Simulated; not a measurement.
# Residual resistivity of an alloy: Mo(100) with 4 layers of random Mo-Cu, 2x2

Wanted: resistance against the alloy's length, first Mo(100) with 4 layers of random Mo-Cu, 2x2.

Program: an electronic-structure code. Level of theory: plane-wave DFT, PBE, PAW files; ballistic transport by layer matching (Landauer), zero bias; PAW set soft_1. Results are calculated unless marked as measured.

Most raw output is cut from this account.

### 1. Set-up

The cell holds 56 atoms: 52 Mo and 4 Cu. Its edges and angles: a = 6.294 Å, b = 6.294 Å, c = 22.029 Å, α = 90.0°, β = 90.0°, γ = 90.0°. It derives from Mo. Regions: lead, 40 atoms (40 Mo); scattering region, 16 atoms (4 Cu and 12 Mo). The structure is stacked along c, and the current runs across the ab planes.

### 2. With 4 alloy layers

In 4 layers a share of 0.25 of the sites is given to Cu at random. The layers about the cell's end stay perfect and serve as the lead. Disorder leaves little or no symmetry, which makes such runs dear. Energies from -0.05 to 0.05 eV in steps of 0.05 eV are too few for the program's thermal sum, so it prints no conductance; for a metal the transmission near the Fermi level serves, at a fraction of the cost.

Contents of input.yaml:

```yaml
crystal:
  lattice:
    - [6.294, 0.0, 0.0]
    - [0.0, 6.294, 0.0]
    - [0.0, 0.0, 22.029]
  atoms:
    - { symbol: Mo, position: [0.0, 0.0, 0.0357142857] }
    - { symbol: Mo, position: [0.0, 0.5, 0.0357142857] }
    - { symbol: Mo, position: [0.5, 0.0, 0.0357142857] }
    - { symbol: Mo, position: [0.5, 0.5, 0.0357142857] }
    - { symbol: Mo, position: [0.25, 0.25, 0.1071428571] }
    - { symbol: Mo, position: [0.25, 0.75, 0.1071428571] }
    - { symbol: Mo, position: [0.75, 0.25, 0.1071428571] }
    - { symbol: Mo, position: [0.75, 0.75, 0.1071428571] }
[... 44 atom lines left out ...]
    - { symbol: Mo, position: [0.25, 0.25, 0.9642857143] }
    - { symbol: Mo, position: [0.25, 0.75, 0.9642857143] }
    - { symbol: Mo, position: [0.75, 0.25, 0.9642857143] }
    - { symbol: Mo, position: [0.75, 0.75, 0.9642857143] }
kpoints:
  mp_grid: { grid: [4, 4, 1] }
hamiltonian:
  xc: pbe
  pseudopotentials: { kind: paw, paw: { folder: soft_1 } }
scf:
  occupations: { method: fermi_dirac, width: 0.1 }
output:
  transmission: { leads: [[0, 4]], kmesh: [8, 8], e_range: [-0.05, 0.05], de: 0.05 }
  write_potential: true
  write_density: true
  volumetric_format: npy
```

Command:

```
$ dft run input.yaml --threads 4 --pin off --max-ram 15360MiB --backend cpu --events-out ev --progress --plain --runs-dir out
```

It took 4.8 min on 4 threads of AMD EPYC 9R14 (Zen 4), shared host; peak memory 7.7 GiB; 18 min of CPU time.

Numbers from this step:

- free energy: -284211.1747 eV
- energy at zero smearing: -284210.4210 eV
- Fermi energy: 20.41 eV
- cell area: 39.61 Å²
- transmission per spin nearest the Fermi level: 2.789
- open channels per spin nearest the Fermi level: 6.656
- step of the lead's potential: 26.3 meV

Per spin. Table of transmission, zone mean by energy, zero at the Fermi level:

```csv
energy (eV),"transmission, zone mean"
-0.0500,2.82
0.0000,2.79
0.0500,2.81
```

Per spin. Open channels, zone mean, lead against energy, zero at the Fermi level:

```csv
energy (eV),"open channels, zone mean, lead"
-0.0500,6.59
0.0000,6.66
0.0500,6.84
```

Transmission over k1 and k2. At 0.0000 eV from the Fermi level.

Ten even steps from '_' (0.00) to '@' (7.61):
```
______::--::____
..__..**@@**..__
..::**@@@@@@**::
__--@@@@@@@@@@--
..::**@@@@@@**::
..__..**@@**..__
______::--::____
____....__....__
```
Columns: k1 (b1) from -0.5 to 0.375; rows upwards: k2 (b2) from -0.5 to 0.375.

Open channels over k1 and k2. At 0.0000 eV from the Fermi level.

Ten even steps from '0' (0.0) to '9' (15.0):
```
00134310
21289821
23899983
24999994
23899983
21289821
00134310
00222220
```
Columns: k1 (b1) from -0.5 to 0.375; rows upwards: k2 (b2) from -0.5 to 0.375.

Over the solved energies the transmission per spin lies between 2.79 and 2.82, out of 6.70 channels of the lead on average (up to 6.84). The log calls the step of a lead's potential too much.

### 3. With 8 alloy layers

In 8 layers a share of 0.25 of the sites is given to Cu at random. A fresh draw is used; the growth of the resistance with length is what counts.

System of this step: Mo(100) with 8 layers of random Mo-Cu, 2x2. The cell holds 72 atoms: 64 Mo and 8 Cu. Cell: a = 6.294 Å, b = 6.294 Å, c = 28.323 Å, α = 90.0°, β = 90.0°, γ = 90.0°. It derives from Mo. Regions: lead, 40 atoms (40 Mo); scattering region, 32 atoms (24 Mo and 8 Cu). The structure is stacked along c, and the current runs across the ab planes.

Contents of input.yaml:

```yaml
crystal:
  lattice:
    - [6.294, 0.0, 0.0]
    - [0.0, 6.294, 0.0]
    - [0.0, 0.0, 28.323]
  atoms:
    - { symbol: Mo, position: [0.0, 0.0, 0.0277777778] }
    - { symbol: Mo, position: [0.0, 0.5, 0.0277777778] }
    - { symbol: Mo, position: [0.5, 0.0, 0.0277777778] }
    - { symbol: Mo, position: [0.5, 0.5, 0.0277777778] }
    - { symbol: Mo, position: [0.25, 0.25, 0.0833333333] }
    - { symbol: Mo, position: [0.25, 0.75, 0.0833333333] }
    - { symbol: Mo, position: [0.75, 0.25, 0.0833333333] }
    - { symbol: Mo, position: [0.75, 0.75, 0.0833333333] }
[... 60 atom lines left out ...]
    - { symbol: Mo, position: [0.25, 0.25, 0.9722222222] }
    - { symbol: Mo, position: [0.25, 0.75, 0.9722222222] }
    - { symbol: Mo, position: [0.75, 0.25, 0.9722222222] }
    - { symbol: Mo, position: [0.75, 0.75, 0.9722222222] }
kpoints:
  mp_grid: { grid: [4, 4, 1] }
hamiltonian:
  xc: pbe
  pseudopotentials: { kind: paw, paw: { folder: soft_1 } }
scf:
  occupations: { method: fermi_dirac, width: 0.1 }
output:
  transmission: { leads: [[0, 4]], kmesh: [8, 8], e_range: [-0.05, 0.05], de: 0.05 }
  write_potential: true
  write_density: true
  volumetric_format: npy
```

Run time: 11 min. Hardware: 4 threads; peak memory 8.2 GiB; 42 min of CPU time.

Numbers from this step:

```
free energy                                    : -370181.6957 eV
energy at zero smearing                        : -370180.7774 eV
Fermi energy                                   : 20.02 eV
transmission per spin nearest the Fermi level  : 2.009
open channels per spin nearest the Fermi level : 6.594
step of the lead's potential                   : 12 meV
```

Per spin. The transmission, zone mean by energy, zero at the Fermi level:

```csv
energy (eV),"transmission, zone mean"
-0.0500,2.03
0.0000,2.01
0.0500,2.03
```

Over the solved energies the transmission per spin lies between 2.01 and 2.03, out of 6.68 channels of the lead on average (up to 6.84).

### 4. With 12 alloy layers

In 12 layers a share of 0.25 of the sites is given to Cu at random. A fresh draw is used; the growth of the resistance with length is what counts.

System of this step: Mo(100) with 12 layers of random Mo-Cu, 2x2. The cell holds 88 atoms: 76 Mo and 12 Cu. Cell: a = 6.294 Å, b = 6.294 Å, c = 34.617 Å, α = 90.0°, β = 90.0°, γ = 90.0°. It derives from Mo. Regions: lead, 40 atoms (40 Mo); scattering region, 48 atoms (36 Mo and 12 Cu). The structure is stacked along c, and the current runs across the ab planes.

Contents of input.yaml:

```yaml
crystal:
  lattice:
    - [6.294, 0.0, 0.0]
    - [0.0, 6.294, 0.0]
    - [0.0, 0.0, 34.617]
  atoms:
    - { symbol: Mo, position: [0.0, 0.0, 0.0227272727] }
    - { symbol: Mo, position: [0.0, 0.5, 0.0227272727] }
    - { symbol: Mo, position: [0.5, 0.0, 0.0227272727] }
    - { symbol: Mo, position: [0.5, 0.5, 0.0227272727] }
    - { symbol: Mo, position: [0.25, 0.25, 0.0681818182] }
    - { symbol: Mo, position: [0.25, 0.75, 0.0681818182] }
    - { symbol: Mo, position: [0.75, 0.25, 0.0681818182] }
    - { symbol: Mo, position: [0.75, 0.75, 0.0681818182] }
[... 76 atom lines left out ...]
    - { symbol: Mo, position: [0.25, 0.25, 0.9772727273] }
    - { symbol: Mo, position: [0.25, 0.75, 0.9772727273] }
    - { symbol: Mo, position: [0.75, 0.25, 0.9772727273] }
    - { symbol: Mo, position: [0.75, 0.75, 0.9772727273] }
kpoints:
  mp_grid: { grid: [4, 4, 1] }
hamiltonian:
  xc: pbe
  pseudopotentials: { kind: paw, paw: { folder: soft_1 } }
scf:
  occupations: { method: fermi_dirac, width: 0.1 }
output:
  transmission: { leads: [[0, 4]], kmesh: [8, 8], e_range: [-0.05, 0.05], de: 0.05 }
  write_potential: true
  write_density: true
  volumetric_format: npy
```

The job ended after 17 min (4 threads; peak memory 8.8 GiB; 64 min of CPU time).

This step gave:

```
free energy                                   : -456152.2806 eV
energy at zero smearing                       : -456151.1444 eV
Fermi energy                                  : 19.77 eV
transmission per spin nearest the Fermi level : 2.004
step of the lead's potential                  : 3.8 meV
```

Per spin. The transmission, zone mean by energy, zero at the Fermi level:

```csv
energy (eV),"transmission, zone mean"
-0.0500,2.03
0.0000,2.00
0.0500,2.02
```

Over the solved energies the transmission per spin lies between 2.00 and 2.03, out of 6.68 channels of the lead on average (up to 6.84).

### 5. Resistance against length

This step: plane-wave DFT, PBE, PAW files; ballistic transport by layer matching (Landauer), zero bias; residual resistivity from the slope of the area resistance, atoms on the host's lattice; PAW set soft_1.

This step gave:

| Property | Result |
| --- | --- |
| resistivity | 56.20 µΩ cm |
| intercept | 0.8210 fΩ m² |
| scatter about the fit | 0.1632 fΩ m² |

Resistance, by row:

```csv
run,length (Å),T,channels N,RA (fΩ m²)
n4,6.294,2.805,6.698,1.059
n8,12.59,2.025,6.677,1.759
n12,18.88,2.019,6.677,1.767
```

Table of area resistance by length of the alloy:

```csv
length of the alloy (Å),area resistance (fΩ m²)
6.29,1.06
12.59,1.76
18.88,1.77
```

The area resistance goes from 1.1 to 1.8 fΩ m² between 6.3 and 18.9 Å, a slope of 56 µΩ cm.

By hand from the end points: (1.767 − 1.059) fΩ m² / (18.88 − 6.29) Å = 56 µΩ cm, since 1 fΩ m² per Å is 1000 µΩ cm.

### 6. Outcome

```
resistivity from the slope  : 56.2 µΩ cm
area resistance over 6.29 Å : 1.06 fΩ m²
area resistance over 12.6 Å : 1.76 fΩ m²
area resistance over 18.9 Å : 1.77 fΩ m²
```

What this shows: The slope gives 56 µΩ cm. The points scatter by 0.16 fΩ m² about the line, with one random draw a length in a 2x2 cell, so the slope is a rough value. Read with a model of isotropic scattering on a spherical Fermi surface and the lead's 1.3×10¹⁵ S/m², this slope means a mean free path near 10 Å; over these lengths the model's slope is within 3 % of its bulk resistivity. The atoms sit on the host's lattice, so scattering by size misfit is left out. A lead's potential steps by up to 26 meV from period to period, which the log calls too much, so longer leads could move the result.

[Logs are printed without paths, hosts, clocks, repeated set-up lines and the standing remarks that a program may print on its own settings, such as how far it seeks lower states.]

[Hosts, paths, dates, database ids (printed as entryN), source tags and the programs' standing remarks are cut or masked in the printed files.]
